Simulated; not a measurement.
# One crystal, many levels of theory: SnH5CBr3N2 (CH(NH2)2SnBr3)

Aim: the gap of SnH5CBr3N2 (CH(NH2)2SnBr3) at several levels of theory on one structure, with the time that each takes.

Method: density functionals, hybrids and G0W0, plane waves, PAW.

The structure was built from a prototype and need not be the compound's stable phase.

### Step 1. The structure

The cell holds 12 atoms: 1 C, 5 H, 2 N, 1 Sn and 3 Br. Cell: a = 5.985 Å, b = 5.977 Å, c = 5.986 Å, α = 90.4°, β = 80.6°, γ = 89.7°.

The structure was relaxed with PBE-D3(BJ). The runs that relaxed it are not among those shown. The default PAW set here is soft_2. Its files were made with PBE.

### Step 2. PBE on the 4×4×4 mesh

Levels along a band path and on the mesh show where this functional puts the band edges.

This step: DFT, PBE, plane waves, PAW.

input.yaml

```yaml
crystal:
  lattice:
    - [5.9650402997, 0.0139485565, 0.4905424432]
    - [0.0139485565, 5.9770895952, -0.0193469738]
    - [0.4905424432, -0.0193469738, 5.9655557176]
  atoms:
    - { symbol: C, position: [-0.0224595485, 0.9395827893, 0.0243059134] }
    - { symbol: H, position: [-0.0794076576, 0.7749073919, 0.086559174] }
    - { symbol: "N", position: [0.8798313547, 0.0279401068, 0.8647150535] }
    - { symbol: "N", position: [0.138742556, 0.0349695132, 0.1145529407] }
    - { symbol: H, position: [0.7573282442, 0.9427134544, -0.1998994836] }
    - { symbol: H, position: [0.2094024073, 0.9552630306, 0.2365187075] }
    - { symbol: H, position: [0.9273978723, 0.1788159711, 0.7913101401] }
    - { symbol: H, position: [0.207232286, 0.1868091371, 1.0627159899] }
    - { symbol: Sn, position: [0.4927506775, 0.4988571491, 0.5053532406] }
    - { symbol: Br, position: [0.4646301024, 0.5073658856, -0.0255486707] }
    - { symbol: Br, position: [0.4985847295, -0.03278435, 0.498851885] }
    - { symbol: Br, position: [0.0248636346, 0.5004252111, 0.5377023858] }
kpoints:
  mp_grid: { grid: [4, 4, 4] }
  band_path:
    path:
      - [[0.0, 0.0, 0.0], [0.5, 0.0, 0.0], [0.5, 0.5, 0.0], [0.0, 0.0, 0.0], [0.5, 0.5, 0.5], [0.5, 0.0, 0.0]]
      - [[0.5, 0.5, 0.0], [0.5, 0.5, 0.5]]
    npoints: 10
hamiltonian:
  xc: pbe
scf:
  occupations: { method: fermi_dirac, width: 0.02 }
  n_extra_bands: 8
output:
  eigenvalues: true
  write_density: true
  write_potential: true
  elf: true
  volumetric_format: npy
```

The run is started by

```console
dft run input.yaml --threads 3 --pin off --max-ram 92160MiB --backend cuda --events-out ev --progress --plain --runs-dir out --devices 1 --max-vram 13GiB  # rebuilt from the run's record
```

Numbers of over 12 decimals in the logs are rounded to 6 here.

Output:

```text
scf.n_extra_bands = 8 over 27 filled bands (N_el = 54.0): the run solves 35 bands
GPUs: using 1 of 1 available (devices: 1).
Engine: dft, x86_64-unknown-linux-gnu
Pseudopotentials: kind: paw
Pseudopotential: C, paw, valence charge 4, recommended cutoff 420 eV (normal), C.paw
Pseudopotential: H, paw, valence charge 1, recommended cutoff 420 eV (normal), H.paw
Pseudopotential: N, paw, valence charge 5, recommended cutoff 420 eV (normal), N.paw
Pseudopotential: Sn, paw, valence charge 14, recommended cutoff 420 eV (normal), Sn.paw
Pseudopotential: Br, paw, valence charge 7, recommended cutoff 420 eV (normal), Br.paw
Functional definition: PBE
  parameter kappa = 0.804
  parameter beta = 0.066725
  exchange = pbe_x(kappa = kappa, mu = beta*pi^2/3)
  correlation = pbe_c(beta = beta)
device memory: the entry about to start is reckoned to put 3.9 GiB on a device that reports 38.9 GiB free (of which the cap on the GPU budget leaves the run 13.0 GiB)
GPU FFT provider: cuFFT
GPU libraries: cuBLAS 13.8.2, cuFFT 12.4.0, cuSOLVER 12.3.4
Crystal: 12 atoms, lattice volume = 211.251 Å³
Basis set: ecut = 420 eV, 4089 PW (Γ)
Bands: 35, of which v1, the nominal top of the filled ones, is band 27 counted from 1 (26 counted from 0)
Symmetry: 1 space group operations
Space group: P1 (ITA 1), of the structure as read, at distance tolerance 6.0e-5 Å
k-points: 36 of 64 (time reversal used)
Non-local potential: C, projectors of the file, l = 0: 2, l = 1: 2, l = 2: 1
Non-local potential: H, projectors of the file, l = 0: 2, l = 1: 1
Non-local potential: N, projectors of the file, l = 0: 2, l = 1: 2, l = 2: 1
Non-local potential: Sn, projectors of the file, l = 0: 2, l = 1: 2, l = 2: 2, l = 3: 2
Non-local potential: Br, projectors of the file, l = 0: 2, l = 1: 2, l = 2: 2
PAW form: soft (Blöchl's): semilocal exchange-correlation on the pseudo side does not see the compensation charge
PAW one-centre angular grid: C, 110 points (default); XC on 64 Gauss nodes
PAW one-centre angular grid: H, 110 points (default); XC on 64 Gauss nodes
PAW one-centre angular grid: N, 110 points (default); XC on 64 Gauss nodes
PAW one-centre angular grid: Sn, 590 points (default); XC on 64 Gauss nodes
PAW one-centre angular grid: Br, 110 points (default); XC on 64 Gauss nodes
Initial density: superposition of atomic densities (neutral atoms: chi_scale 0, normalization atom), corrected by the library's trained network
Initial wavefunctions: pseudopotential atomic-orbital guess
GPU buffer pool allocated for 81000 grid points (all kernels)
GPU transforms: local potential and band sums: pruned to the plane-wave sphere, on 45×40×45
Functional: x = pbe(κ = 0.804, μ = 0.219515), c = pbe(β = 0.066725)
SCF iter   1: F=—  HF=-15477.666458 eV  |F-HF|=—  |Δ(HF+E_count)|=         —  Δρ=3.08e-3  dr2=3.27e-2  ethr=1.77e-3  ⟨swp⟩=8.4  Hψ=6621  notcnv=0  defer=5
preconditioner: auto → Resta (q_TF=auto, 2.173 Å⁻¹)  ε∞=3.2  [insulator: Δε(μ)=1.433 eV  Ē_g=10.885 eV  σ=0.020 eV  W_gap=1.00  n_scr=32 (ndim 8)  ℏωp=16.2 eV  f_vac=0.075  D(μ)=0.00/eV (n_scr^D=0)  ε∞_Penn≈3.2]
SCF iter   2: F=—  HF=-15477.659502 eV  |F-HF|=—  |Δ(HF+E_count)|=   6.96e-3  Δρ=1.44e-3  dr2=7.85e-3  ethr=6.06e-5  ⟨swp⟩=2.3  Hψ=2260  notcnv=0  defer=115
SCF iter   3: F=—  HF=-15477.657117 eV  |F-HF|=—  |Δ(HF+E_count)|=   2.38e-3  Δρ=4.20e-4  dr2=9.31e-4  ethr=1.45e-5  ⟨swp⟩=2.1  Hψ=1930  notcnv=0  defer=115
SCF iter   4: F=—  HF=-15477.656972 eV  |F-HF|=—  |Δ(HF+E_count)|=   1.45e-4  Δρ=2.25e-4  dr2=1.17e-4  ethr=1.72e-6  ⟨swp⟩=2.0  Hψ=2033  notcnv=0  defer=115
SCF iter   5: F=—  HF=-15477.656988 eV  |F-HF|=—  |Δ(HF+E_count)|=   1.64e-5  Δρ=1.15e-4  dr2=2.93e-5  ethr=2.17e-7  ⟨swp⟩=2.0  Hψ=1857  notcnv=0  defer=115
SCF iter   6: F=—  HF=-15477.657000 eV  |F-HF|=—  |Δ(HF+E_count)|=   1.19e-5  Δρ=3.04e-5  dr2=2.06e-6  ethr=5.42e-8  ⟨swp⟩=2.0  Hψ=1830  notcnv=0  defer=115
SCF iter   7: F=—  HF=-15477.657002 eV  |F-HF|=—  |Δ(HF+E_count)|=   1.65e-6  Δρ=1.51e-5  dr2=4.93e-7  ethr=3.81e-9  ⟨swp⟩=2.0  Hψ=1926  notcnv=0  defer=115
SCF iter   8: F=-15477.657002 eV  HF=-15477.657002 eV  |F-HF|=4.89e-8  |Δ(HF+E_count)|=   1.64e-7  Δρ=4.70e-6  dr2=5.16e-8  ethr=1.85e-10  ⟨swp⟩=8.9  Hψ=5094  notcnv=0
SCF 1 converged in 8 iterations: F = -15477.657002 eV  dr2 = 5.16e-8
[...]
device memory: the entry about to start is reckoned to put 2.7 GiB on a device that reports 38.9 GiB free (of which the cap on the GPU budget leaves the run 13.0 GiB)
NSCF: frozen V_eff on 62 k-points
SCF converged after 8 iterations
Free energy (F): -15477.657002 eV
Harris-Foulkes:  -15477.657002 eV  (|F-HF|=4.89e-8)
Internal energy: -15477.657002 eV  (E = F + TS)
E sigma→0 (E₀):  -15477.657002 eV
Fermi energy:    3.547087 eV
--- Per-component energies (eV) ---
  E_band       = -393.470063
  E_kinetic    = 1006.961648
  E_local      = -3212.142877  (includes V_loc(G=0)·N_el)
  E_nonlocal   = 305.937358
  E_hartree    = 1305.855787
  E_xc         = -1386.237671
  E_vxc        = -672.192968  (∫ρ·V_xc dr)
  E_paw        = -11230.635702  (= ΣΔE_a)
  E_vpaw       = -433.741556  (= ΣTr[D̂ρ^β])
  E_aug_tail   = -0.006171  (compensation charges beyond the density's cutoff)
  E_ewald      = -2267.389374
  E_smearing   = -0.000000  (= −TS)
  E_closure    = -0.000000  (closes the sum)
  Σ components = -15477.657002   (vs F -15477.657002, Δ=0.00e0)
--- Band table (eV; the first three rows and the last of 36) ---
  k-point 0: bands = [... 23 lower, 0.7606, 0.8052, 0.8330, 1.2104, 5.6842, 6.6361, 7.5596, 8.1428, ... 4 higher]
  k-point 1: bands = [... 23 lower, 0.6953, 0.7825, 0.8817, 1.1957, 5.7127, 6.3835, 7.1089, 7.7228, ... 4 higher]
  k-point 2: bands = [... 23 lower, 0.6872, 0.7693, 0.9155, 1.5100, 5.0837, 5.7311, 7.4475, 7.7520, ... 4 higher]
  k-point 35: bands = [... 23 lower, 1.0324, 1.1544, 1.2146, 2.8412, 4.2530, 4.4542, 4.6461, 5.7055, ... 4 higher]
```

Elapsed: 11 s, on 1 × NVIDIA H100 80GB HBM3 (shared by 6 runs) with 3 threads of AMD EPYC 7R13 (Zen 3), shared host; peak memory 1.1 GiB.

In the SCF lines HF is the Harris–Foulkes energy and dr2 the Hartree energy of the density residual, in eV; the loop may stop once dr2 is under the threshold and the program's other checks hold. Hψ counts applications of the Hamiltonian.

This step gave:

```yaml
filled_bands: 27
gap: 1.412 eV
valence_top_at: R
conduction_bottom_at: R
least_direct_gap: 1.412 eV
```

Over mesh and path the gap is 1.412 eV, direct, at k = (0.500, 0.500, 0.500).

### Step 3. PBE+SOC on the 4×4×4 mesh

This run has two-component orbitals with spin-orbit coupling.

This step: DFT, PBE with spin-orbit coupling, plane waves, PAW.

Changes to input.yaml since step 2:

```diff
@@ -21,6 +21,4 @@
   band_path:
-    path:
-      - [[0.0, 0.0, 0.0], [0.5, 0.0, 0.0], [0.5, 0.5, 0.0], [0.0, 0.0, 0.0], [0.5, 0.5, 0.5], [0.5, 0.0, 0.0]]
-      - [[0.5, 0.5, 0.0], [0.5, 0.5, 0.5]]
-    npoints: 10
+    path: [[0.0, 0.0, 0.0], [0.5, 0.0, 0.0], [0.5, 0.5, 0.0], [0.5, 0.5, 0.5]]
+    npoints: 1
 hamiltonian:
@@ -28,4 +26,7 @@
 scf:
-  occupations: { method: fermi_dirac, width: 0.02 }
-  n_extra_bands: 8
+  occupations: { method: fixed }
+  n_extra_bands: 16
+magnetization:
+  noncollinear: true
+  spin_orbit: true
 output:
```

Output:

```text
[...]
GPUs: using 1 of 1 available (devices: 1).
[...]
non-collinear run that drives no moment, with spin-orbit: no starting moment large enough to seed its density (crystal.atoms[].spin), no starting occupations that ask for one, no magnetisation constraint and no magnetic field, so the semilocal B_xc is pinned to zero
[...]
GPU FFT provider: cuFFT
GPU libraries: cuBLAS 13.8.2, cuFFT 12.4.0, cuSOLVER 12.3.4
Crystal: 12 atoms, lattice volume = 211.251 Å³
Basis set: ecut = 420 eV, 4089 PW (Γ)
Bands: 70, of which v1, the nominal top of the filled ones, is band 54 counted from 1 (53 counted from 0)
Symmetry: 1 space group operations + 1 with time reversal
[...]
k-points: 36 of 64 (time reversal used)
Projection manifold: j_resolved (fully-relativistic pseudo-atomic orbitals)
[...]
GPU buffer pool allocated for 81000 grid points (all kernels)
[...]
site 7: m = (+0.0000, +0.0000, +0.0000) μB, |m| = 0.0000 μB  (R = 0.42 Å)
  site 8: m = (+0.0000, +0.0000, +0.0000) μB, |m| = 0.0000 μB  (R = 1.14 Å)
  site 9: m = (+0.0000, +0.0000, +0.0000) μB, |m| = 0.0000 μB  (R = 1.02 Å)
  site 10: m = (+0.0000, +0.0000, +0.0000) μB, |m| = 0.0000 μB  (R = 1.04 Å)
  site 11: m = (+0.0000, +0.0000, +0.0000) μB, |m| = 0.0000 μB  (R = 1.02 Å)
Free energy (F): -15480.868740 eV
[...]
Internal energy: -15480.868740 eV  (E = F + TS)
E sigma→0 (E₀):  -15480.868740 eV
Fermi energy:    2.843397 eV
[...]
--- Band table (eV; the first three rows and the last of 36) ---
  k-point 0: bands = [... 50 lower, 0.9247, 0.9247, 1.2699, 1.2699, 5.6811, 5.6811, 6.6332, 6.6332, ... 12 higher]
  k-point 1: bands = [... 50 lower, 0.9332, 0.9607, 1.1888, 1.3165, 5.7089, 5.7099, 6.3138, 6.3984, ... 12 higher]
  k-point 2: bands = [... 50 lower, 0.9755, 0.9755, 1.5463, 1.5463, 5.0669, 5.0669, 5.7278, 5.7278, ... 12 higher]
  k-point 35: bands = [... 50 lower, 1.2797, 1.2797, 2.8434, 2.8434, 4.1283, 4.1283, 4.5232, 4.5232, ... 12 higher]
[key lines of the parts left out:]
SCF converged after 10 iterations
Magnetization: |M| = 0.0000 μB,  M = (+0.0000, +0.0000, +0.0000) μB
```

Elapsed: 6.8 s, on 1 × NVIDIA H100 80GB HBM3 (shared by 6 runs) with 3 threads; peak memory 1.4 GiB.

This step gave:

```yaml
gap: 1.285 eV
valence_top_at: R
conduction_bottom_at: R
least_direct_gap: 1.285 eV
```

Over mesh and listed points the gap is 1.285 eV, direct, at k = (0.500, 0.500, 0.500). PBE+SOC against PBE: 1.285 − 1.412 = −0.127 eV, with the same mesh, set of files (read in its fully relativistic form for the spin-orbit run) and cutoff, and both edges at the same k points. The spin-orbit run sees mesh and listed points alone, so its gap is an upper bound: the coupling can move an edge off these points, the more so as this crystal has no centre of inversion, and the change over the zone, its sign included where it is small, is not known.

### Step 4. HSE06 on the 4×4×4 mesh

HSE06 mixes in a quarter of exact exchange at short range.

This step: DFT, HSE06, plane waves, PAW.

Changes to input.yaml since step 3:

```diff
@@ -24,14 +24,7 @@
 hamiltonian:
-  xc: pbe
+  xc: hse06
 scf:
   occupations: { method: fixed }
-  n_extra_bands: 16
-magnetization:
-  noncollinear: true
-  spin_orbit: true
+  n_extra_bands: 8
 output:
   eigenvalues: true
-  write_density: true
-  write_potential: true
-  elf: true
-  volumetric_format: npy
```

Output:

```text
[...]
GPUs: using 1 of 1 available (devices: 1).
[...]
davidson cushion auto → on  (no smearing: the cushion is to keep the highest requested band from converging to the state above it; pin scf.eigensolver.cushion to override)
[...]
GPU FFT provider: cuFFT
GPU libraries: cuBLAS 13.8.2, cuFFT 12.4.0, cuSOLVER 12.3.4
Crystal: 12 atoms, lattice volume = 211.251 Å³
Basis set: ecut = 420 eV, 4089 PW (Γ)
[...]
Fermi energy:    2.498458 eV
[...]
--- Band table (eV; the first three rows and the last of 36) ---
  k-point 0: bands = [... 23 lower, -0.0940, -0.0619, -0.0267, 0.4074, 6.2832, 7.0132, 7.9898, 8.6215, ... 4 higher]
  k-point 1: bands = [... 23 lower, -0.1620, -0.0798, 0.0232, 0.4523, 6.3215, 6.7289, 7.5098, 8.1708, ... 4 higher]
  k-point 2: bands = [... 23 lower, -0.1813, -0.0895, 0.0523, 0.9359, 5.3312, 6.3497, 7.8575, 8.2104, ... 4 higher]
  k-point 35: bands = [... 23 lower, 0.1935, 0.3097, 0.3861, 2.4985, 4.4554, 4.6621, 4.8844, 6.3284, ... 4 higher]
[key lines of the parts left out:]
Free energy (F): -15487.315169 eV
```

It took 45 s on 1 × NVIDIA H100 80GB HBM3 (shared by 6 runs) with 3 threads; peak memory 1.8 GiB; 75 s of CPU time.

Numbers from this step:

* gap: 1.957 eV
* valence top at: R
* conduction bottom at: R
* least direct gap: 1.957 eV
* exact-exchange fraction: 0.25

Over mesh and listed points the gap is 1.957 eV, direct, at k = (0.500, 0.500, 0.500). HSE06 against PBE: 1.957 − 1.412 = +0.545 eV, with the same mesh, files and cutoff, and both edges at the same k points.

### Step 5. G0W0@PBE, 4×4×4 mesh, 881 empty bands, screening to 150 eV

G0W0 replaces the xc potential by a self-energy built once from the orbitals of the start. Levels are corrected in the window of bands that the input names, at points of the mesh.

This step: G0W0 on PBE, plane waves, PAW.

Changes to input.yaml since step 4:

```diff
@@ -20,11 +20,11 @@
   mp_grid: { grid: [4, 4, 4] }
-  band_path:
-    path: [[0.0, 0.0, 0.0], [0.5, 0.0, 0.0], [0.5, 0.5, 0.0], [0.5, 0.5, 0.5]]
-    npoints: 1
 hamiltonian:
-  xc: hse06
+  xc: pbe
 scf:
   occupations: { method: fixed }
-  n_extra_bands: 8
-output:
-  eigenvalues: true
+gw:
+  n_empty_bands: 881
+  ecut_chi: 150.0
+  qp_bands: [v4, c4]
+  qp_kpoints: band_edges
+  screening: { model: contour_deformation }
```

Output:

```text
GPUs: using 1 of 1 available (devices: 1).
[...]
GPU FFT provider: cuFFT
GPU libraries: cuBLAS 13.8.2, cuFFT 12.4.0, cuSOLVER 12.3.4
Crystal: 12 atoms, lattice volume = 211.251 Å³
Basis set: ecut = 420 eV, 4089 PW (Γ)
Bands: 39, of which v1, the nominal top of the filled ones, is band 27 counted from 1 (26 counted from 0)
Symmetry: 1 space group operations
[...]
k-points: 36 of 64 (time reversal used)
[...]
0    31      8.1428    -9.5677    -4.8539   -14.7326  0.6750     8.4607     8.4537  root
[...]
35    28      4.2530    -7.7482    -3.3925   -11.3574  0.7770     4.4707     4.4697  root
    35    29      4.4542    -8.2508    -3.4060   -11.8815  0.7756     4.6800     4.6789  root
    35    30      4.6460    -8.9516    -3.4429   -12.6311  0.7754     4.8838     4.8826  root
    35    31      5.7055    -8.9651    -4.2916   -14.5817  0.7646     7.1023     7.0305  root
[key lines of the parts left out:]
SCF converged after 8 iterations
Free energy (F): -15477.657002 eV
Fermi energy:    2.841158 eV
```

It took 6.7 min on 1 × NVIDIA H100 80GB HBM3 (shared by 6 runs) with 3 threads; peak memory 9 GiB; 13 min of CPU time.

This step gave:

- bands summed: 908
- RPA ε∞ on this mesh (eigenvalues): 4.542, 5.764, 6.053
- plane waves in the screening matrix: 873
- G0W0 gap over the corrected points: 2.413 eV
- k of the valence top: -0.5, -0.5, -0.5
- k of the conduction bottom: -0.5, -0.5, -0.5
- starting gap on the mesh: 1.412 eV
- Z at the valence top: 0.7634
- Z at the conduction bottom: 0.7770
- least direct G0W0 gap over the corrected points: 2.413 eV

Over 23 of 36 irreducible mesh points the G0W0 gap is 2.413 eV, direct, at k = (-0.500, -0.500, -0.500). The PBE gap of this run on the mesh is 1.412 eV. The two states that bound the G0W0 gap lie that far apart at the start, so the correction of the gap is 2.413 − 1.412 = +1.001 eV.

[end of part 1 of 2]

[Paths, hosts, dates, memory and timing lines, banners, echoed tables and standing remarks are left out of the program output.]

[Logs are printed without paths, hosts, clocks, repeated set-up lines and the standing remarks that a program may print on its own settings, such as how far it seeks lower states.]

[Runs of the session that timed out or met a known fault of the program may be left out.]

[Cells called generated may have been cut or substituted from an entry of the Crystallography Open Database or the Materials Project.]

[Hosts, paths, dates, database ids (printed as entryN), source tags and the programs' standing remarks are cut or masked in the printed files.]

[Where an RPA ε∞ is given, it is that of the G0W0 mesh and is not shown converged in it. Names of k-points follow the symmetry that the program found, which can be lower than the space group named. Band edges on a path are those of the sampled points; other points can move an edge, and change direct to indirect where valleys lie close.]

[Hybrid gaps are those of their k-mesh and are not shown converged in it.]
